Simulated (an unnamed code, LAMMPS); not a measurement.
# Molecular dynamics of glassy B2O3 (130 atoms), part 3 of 3

Wanted: a short trajectory of glassy B2O3 (130 atoms) with its pair distributions.

unnamed code; Kohn-Sham DFT, RPBE, PAW (set soft_2), plane waves.

The cell: 52 B and 78 O. The quench rate of 20 K/ps is many orders above laboratory rates. The network of bonds at the start is that of the classical potential that made the cell. Only the Γ point is sampled, in a cell whose shortest periodic width is 11 Å.

So far, density (g/cm³): step 5 (distances and neighbours late in the run) 2.01.

### 6. Single point at the last frame

The last frame is solved once more, with the analyses that the dynamics left out.

The input, input.yaml:

```yaml
crystal:
  lattice:
    - [11.44189, 0.0, 0.0]
    - [0.0, 11.44189, 0.0]
    - [0.0, 0.0, 11.44189]
  atoms:
    - { symbol: B, position: [0.6185, 0.88229, 0.2192] }
    - { symbol: B, position: [0.41025, 0.77712, 0.80922] }
    - { symbol: B, position: [0.60518, 0.1554, 0.05404] }
    - { symbol: B, position: [0.73632, 0.3749, 0.19274] }
    - { symbol: B, position: [0.37546, 0.2555, 0.67526] }
    - { symbol: B, position: [0.33163, 0.72801, 0.10008] }
    - { symbol: B, position: [0.84149, 0.81812, 0.8648] }
    - { symbol: B, position: [0.76378, 0.46874, 0.6399] }
    - { symbol: B, position: [0.65185, 0.88743, 0.99091] }
    - { symbol: B, position: [0.04285, 0.57295, 0.94044] }
    - { symbol: B, position: [0.02238, 0.40244, 0.7784] }
    - { symbol: B, position: [0.66911, 0.64981, 0.30042] }
    - { symbol: B, position: [0.03854, 0.33753, 0.56338] }
    - { symbol: B, position: [0.80303, 0.81757, 0.36371] }
    - { symbol: B, position: [0.21113, 0.27545, 0.39543] }
    - { symbol: B, position: [0.6453, 0.28689, 0.3781] }
    - { symbol: B, position: [0.40675, 0.06338, 0.134] }
    - { symbol: B, position: [0.44911, 0.93537, 0.96331] }
    - { symbol: B, position: [0.23047, 0.08906, 0.61396] }
    - { symbol: B, position: [0.0945, 0.65987, 0.33534] }
    - { symbol: B, position: [0.73535, 0.07873, 0.61077] }
    - { symbol: B, position: [0.25453, 0.07555, 0.28802] }
    - { symbol: B, position: [0.92176, 0.14505, 0.29948] }
    - { symbol: B, position: [0.09122, 0.18984, 0.01839] }
    - { symbol: B, position: [0.39837, 0.95822, 0.53135] }
    - { symbol: B, position: [0.14031, 0.9731, 0.97099] }
    - { symbol: B, position: [0.22334, 0.8367, 0.28242] }
    - { symbol: B, position: [0.49539, 0.17547, 0.4951] }
    - { symbol: B, position: [0.61665, 0.52207, 0.48683] }
    - { symbol: B, position: [0.0485, 0.52819, 0.17099] }
    - { symbol: B, position: [0.98683, 0.94352, 0.389] }
    - { symbol: B, position: [0.90693, 0.64141, 0.71159] }
    [... 92 atom lines left out ...]
    - { symbol: O, position: [0.7026, 0.96501, 0.63575] }
    - { symbol: O, position: [0.70785, 0.97671, 0.24602] }
    - { symbol: O, position: [0.44161, 0.25323, 0.56369] }
    - { symbol: O, position: [0.17454, 0.27093, 0.01882] }
    - { symbol: O, position: [0.40536, 0.85207, 0.48964] }
    - { symbol: O, position: [0.86115, 0.72883, 0.78865] }
kpoints:
  mp_grid: { grid: [1, 1, 1] }
hamiltonian:
  xc: rpbe
scf:
  occupations: { method: fixed }
output:
  forces: true
  stress: true
  populations: true
  dos:
    method: { smearing: { sigma: 0.1 } }
    de: 0.1
    projected: { site_lists: { B: [B], O: [O] } }
  eigenvalues: true
  write_density: true
  write_potential: true
  volumetric_format: npy
```

The run is started by

```bash
dft run input.yaml --threads 4 --pin off --max-ram 8192MiB --backend cpu --events-out ev --progress --plain --runs-dir out
```

Numbers of over 12 decimals in the logs are rounded to 6 here.

What it wrote:

```text
[...]
Crystal: 130 atoms, lattice volume = 1497.936 Å³
Basis set: ecut = 420 eV, 29279 PW (Γ), exchange–correlation on 160×160×160 points (8 copies of the dense FFT grid, shifted against one another)
Bands: 442, of which v1, the nominal top of the filled ones, is band 312 counted from 1 (311 counted from 0)
Symmetry: 1 space group operations
[...]
k-points: 1
[...]
SCF iter   1: F=—  HF=-52655.412148 eV  |F-HF|=—  |Δ(HF+E_count)|=         —  Δρ=4.46e-3  dr2=1.94e-1  ethr=1.77e-3  ⟨swp⟩=5.0  Hψ=1537  notcnv=0  defer=126
[...]
SCF iter   9: F=-52655.468927 eV  HF=-52655.468927 eV  |F-HF|=4.28e-9  |Δ(HF+E_count)|=   1.01e-8  Δρ=1.23e-6  dr2=1.93e-8  ethr=1.60e-11  ⟨swp⟩=20.0  Hψ=4316  notcnv=0
SCF 1 converged in 9 iterations: F = -52655.468927 eV  dr2 = 1.93e-8
[...]
SCF converged after 9 iterations
Free energy (F): -52655.468927 eV
[...]
Internal energy: -52655.468927 eV  (E = F + TS)
E sigma→0 (E₀):  -52655.468927 eV
Fermi energy:    1.941284 eV
[...]
--- Forces (eV/Å), atoms counted from 1 ---
  atom   1  B      1.04598976     2.01091934     0.45717282
  atom   2  B     -1.79003237     0.62766950     0.10554163
  atom   3  B     -1.59417934    -2.11797871     1.77202410
  atom   4  B      1.09327930    -0.15021760     0.14728503
  atom   5  B      0.49288285     0.94460681    -3.35844975
  atom   6  B      1.24433278    -1.19994024     2.78956576
  atom   7  B      0.30148866     1.25273919     1.62856637
  atom   8  B     -0.75317053    -1.41688025     3.28507305
  atom   9  B     -0.29658399    -0.55006658     0.55922232
  atom  10  B      1.45193428    -0.00417369     1.73303111
  atom  11  B      0.72397989     1.30247992    -0.08709013
  atom  12  B      2.33478802    -0.82030118     3.30423238
  atom  13  B      5.62599497    -0.21266626     0.44260689
  atom  14  B      3.39201452    -0.23022331    -2.36653285
[...]
atom 129  O      2.01172601    -2.06089959    -2.45190514
  atom 130  O      0.43511200    -0.91156666     0.53377695
  max |Σ_I F_I| component: 8.39e-5 eV/Å
--- Stress (GPa, compression-positive) ---
       -1.620256      -1.480615       1.185310
       -1.480623      -1.876358      -0.841608
        1.185314      -0.841593      -2.129415
  P = ⅓ Tr σ = -1.8753 GPa (-18.753 kbar)
--- Band table (eV) ---
[...]
--- Löwdin populations: 130 sites ---
  site symbol       q [e]
     0      B      2.3334
     1      B      2.3198
     2      B      2.2857
[...]
129      O      6.3757
  spilling = 0.009329 (of n_electrons = 624.000000)
```

The job ended after 26 s (4 threads of Arm Neoverse V2, shared host; peak memory 2 GiB).

Numbers from this run:

- free energy: -52655.4689 eV
- free energy per atom: -405.0421 eV/atom
- SCF cycles: 9
- pressure: -1.875 GPa
- r.m.s. force component: 1.513 eV/Å
- longest force: 5.647 eV/Å
- Fermi energy: 1.941 eV
- gap (highest filled to lowest empty level): 4.16 eV
- spilling of the projection: 0.009329

Length of the force by element:

| element | coordination | atoms | mean length of the force (eV/Å) | spread | least | most |
| --- | --- | --- | --- | --- | --- | --- |
| B | all | 52 | 2.58 | 1.09 | 0.325 | 5.65 |
| O | all | 78 | 2.22 | 1.13 | 0.440 | 5.40 |

Löwdin charges by element (they lack the spilled electrons, 0.045 e an atom on average):

| element | coordination | atoms | mean charge (e) | spread | least | most |
| --- | --- | --- | --- | --- | --- | --- |
| B | all | 52 | 0.692 | 0.017 | 0.648 | 0.741 |
| O | all | 78 | -0.387 | 0.0246 | -0.448 | -0.336 |

States in the cell by windows of 1 eV, zero at the Fermi level; the larger projections on atomic orbitals stand beside the total:

| from (eV) | to (eV) | total | O p | B p |
| --- | --- | --- | --- | --- |
| -10 | -9 | 30.0 | 21.3 | 2.6 |
| -9 | -8 | 31.6 | 21.9 | 5.3 |
| -8 | -7 | 44.6 | 30.3 | 11.1 |
| -7 | -6 | 36.0 | 24.5 | 9.8 |
| -6 | -5 | 21.8 | 14.8 | 6.0 |
| -5 | -4 | 44.7 | 32.7 | 9.6 |
| -4 | -3 | 61.3 | 49.6 | 8.3 |
| -3 | -2 | 80.3 | 72.9 | 4.3 |
| -2 | -1 | 84.8 | 80.8 | 2.0 |
| -1 | 0 | 23.0 | 22.3 | 0.4 |
| 0 | 1 | 0.6 | 0.6 | 0.0 |
| 1 | 3 | 0.0 | 0.0 | 0.0 |
| 3 | 4 | 0.1 | 0.0 | 0.0 |
| 4 | 5 | 11.4 | 1.8 | 7.7 |

With fixed occupations the program's Fermi level is the highest filled level; weight inside the gap is the broadening of levels at its edges.

Between -22 and -10 eV lie 165 more states.

The levels nearest the highest filled one (over half full), pooled over k-points and spins:

| level less the highest filled one (eV) | occupation |
| --- | --- |
| -0.733 | 2 |
| -0.674 | 2 |
| -0.614 | 2 |
| -0.519 | 2 |
| -0.312 | 2 |
| 0 | 2 |
| 4.16 | 0 |
| 4.66 | 0 |
| 4.78 | 0 |
| 4.87 | 0 |
| 4.97 | 0 |
| 5.01 | 0 |

Electrostatic potential energy in the bc plane at fractional x = 0.048, with atoms of B and O within 0.2 Å of it. With pseudopotentials it is smooth inside the atoms' cores, unlike the true potential.

Ten even steps from '0' (-44 eV) to '9' (9 eV), each cell a mean:
```
99998767899999997202521389999988
99999989999999997100411389999998
99999999999999964345877899999888
89999999855777720168999999997546
89999999855521432489999999986215
89999999998510488999999999998667
99999999999633799999999999999888
89999999998300599999989999999888
37889999987412799998757999999852
04779999851147999986347999999710
37899999840037999985137899998632
89999999974468999986578999994115
99999999999999999941169999983016
99999999999999999940059999998668
89999999999999999986568999998767
88899999999999999998535899998878
99999998789988899998546899999999
99999999898841268883127999999999
99999999999830044451017999999999
99999999999985540025469999999999
99999999999999861148999999999999
99999888999999962379999999999999
99998656899999930049999999999999
99997425899999962258887899999999
```
Columns run along b (11.4 Å; values clipped at the 3rd and 97th percentile), rows up along c (11.4 Å). Atoms in or near the plane, at fractional coordinates: B at (0.57, 0.94), B at (0.34, 0.56), B at (0.53, 0.17), B at (0.98, 0.59), O at (0.69, 0.95), O at (0.52, 0.05), O at (0.39, 0.67), O at (0.92, 0.49), O at (0.51, 0.84), O at (0.42, 0.23), O at (0.61, 0.45), O at (0.64, 0.23).

Valence density in the bc plane at fractional x = 0.048, with atoms of B and O within 0.2 Å of it. It is the smooth field of the valence electrons, not physical close to the nuclei.

Ten steps, logarithmic in the rise over the least value, from '_' (0.0 e/Å³) to '@' (6.7 e/Å³), each cell a mean:
```
::....::--==++==--..________::--++++++++**%%@@%%++::........::::
::........::::::::::....____..--==++==++**%%@@%%++::......::----
--::..______..::--====--::::==**####++====++**++--..__..::==++++
==::..______..--++####++====**%%@@@@**--::::::....____..--++****
--::________..--++####**++==**##%%%%++::..____________..--==++++
::..__________..--====++++++++======::..______________..--======
::....__________..::--**####++--::........::::..______..--======
------::::..______::==%%@@@@##--..__..::==++==--..____..--==++++
++++++++==::____..--++##%%%%**--....::==++##**==::____..::==++++
++++**++==::....::--==++**++--..__..::==****++==::____..::======
========--......--========--..____..--==++++==::..__..--++****++
==::::....____..--==++==--::____..::==****++--..____::++%%@@%%**
--..__________..::------::..____..==##@@@@**==..____::++%%@@%%**
--::::..______....::::..________..==%%@@@@##==::____..--++****==
======--::....::::::..__________..--++****++--::........::--==--
==++**==::..--==++==::..........__..::======----::::......::::--
--====--::::==****++----==++++--::..--++**++==--::............::
..::::......--==++==--==##%%%%**==--++##@@%%++--..______________
____________..::::::::++%%@@@@##++++**%%@@@@**--..______________
____________________..--++####**++==****##**==::________________
______________________..::----==++++++==--::..__________________
__........::::::..________..==**%%%%**--....____________________
..::::----======::..______::++%%@@@@##==::::::::..____......__..
::::::--==++++++--::______..==**%%%%**====++++++--..............
```
Columns run along b (11.4 Å), rows up along c (11.4 Å). Atoms in or near the plane, at fractional coordinates: B at (0.57, 0.94), B at (0.34, 0.56), B at (0.53, 0.17), B at (0.98, 0.59), O at (0.69, 0.95), O at (0.52, 0.05), O at (0.39, 0.67), O at (0.92, 0.49), O at (0.51, 0.84), O at (0.42, 0.23), O at (0.61, 0.45), O at (0.64, 0.23).

Mean Löwdin charges: B +0.69, O -0.39 e (they miss 0.93 % of the electrons, so they add up to more than the cell's charge). The largest share in the top eV of filled states is O p (97 % of the projected weight), and in the lowest eV of empty states B p (71 % of the projected weight).

The surroundings of B39, picked at random, nearest first, numbered as they follow in the input and with coordinates relative to it.

| atom | x | y | z | distance (Å) | bonds | Löwdin charge (e) | Fx | Fy | Fz (eV/Å) |
| --- | --- | --- | --- | --- | --- | --- | --- | --- | --- |
| B39 | 0.00 | 0.00 | 0.00 | 0.00 | 3 | 0.69 | 0.39 | 0.23 | 1.85 |
| O83 | 0.97 | 0.74 | -0.72 | 1.41 | 2 | -0.38 | -2.68 | -2.98 | 2.20 |
| O108 | -1.37 | -0.27 | -0.34 | 1.44 | 2 | -0.39 | 1.83 | 0.44 | -1.08 |
| O68 | 0.51 | -0.49 | 1.28 | 1.46 | 2 | -0.43 | 1.45 | 0.51 | -1.62 |
| B51 | -1.95 | 0.13 | -1.59 | 2.51 | 3 | 0.68 | -0.20 | 1.04 | -1.50 |
| B24 | 1.98 | -0.53 | 1.47 | 2.53 | 3 | 0.69 | -0.57 | -2.25 | -0.43 |
| B11 | 1.20 | 1.90 | -1.28 | 2.58 | 3 | 0.69 | 0.72 | 1.30 | -0.09 |
| O114 | -1.64 | 1.40 | -2.06 | 2.99 | 2 | -0.42 | -0.42 | -0.03 | -0.13 |
| O128 | 2.94 | 0.39 | 1.47 | 3.31 | 2 | -0.36 | 1.37 | 3.12 | 0.17 |
| O124 | -2.33 | -1.58 | 1.93 | 3.41 | 2 | -0.38 | -0.98 | 1.07 | 2.01 |
| O70 | 1.32 | 3.13 | -0.61 | 3.45 | 2 | -0.39 | -0.53 | 1.05 | 0.71 |
| O66 | 1.66 | 1.79 | -2.52 | 3.51 | 2 | -0.38 | 0.70 | 0.76 | -2.83 |
| O112 | 2.59 | -1.82 | 1.69 | 3.59 | 2 | -0.41 | -1.44 | -0.68 | -1.05 |

The column of bonds counts only the pairs O-B within 1.83 Å; other neighbours, such as metal atoms beside each other in a compound, aren't counted, and periodic images can show an atom twice.

### 7. Outcome

| Item | Value |
| --- | --- |
| mean temperature, second half | 898.9 K |
| temperature swing, second half | 43.56 K |
| free energy per atom | -405.0421 eV/atom |
| pressure | -1.875 GPa |
| r.m.s. force component | 1.513 eV/Å |
| gap (highest filled to lowest empty level) | 4.16 eV |
| wall time of the 3 DFT runs | 39 min |

Over the second half of 212 fs the temperature averages 899 K with swings of 44 K r.m.s. The run spans 0.21 ps, too short for its means to be equilibrium values. With the cutoffs above, all B atoms have 3 and all O atoms have 2 bonded neighbours. 100 % of the oxygens bridge two formers (B) and 0 % are non-bridging. The highest filled and lowest empty levels differ by 4.16 eV (at Γ alone); a semilocal functional tends to put such gaps too low. In a disordered cell it changes from sample to sample, and tail or defect levels can set it.

Caveats: The starting topology of bonds comes from the classical model; DFT moved the atoms only locally, and no bond changed. The pressure of -1.9 GPa is that of one thermal frame at a volume set beforehand, without the kinetic term.

[Logs are printed without paths, hosts, clocks, repeated set-up lines and the standing remarks that a program may print on its own settings, such as how far it seeks lower states.]

[Hosts, paths, dates, database ids (printed as entryN), source tags and the programs' standing remarks are cut or masked in the printed files.]
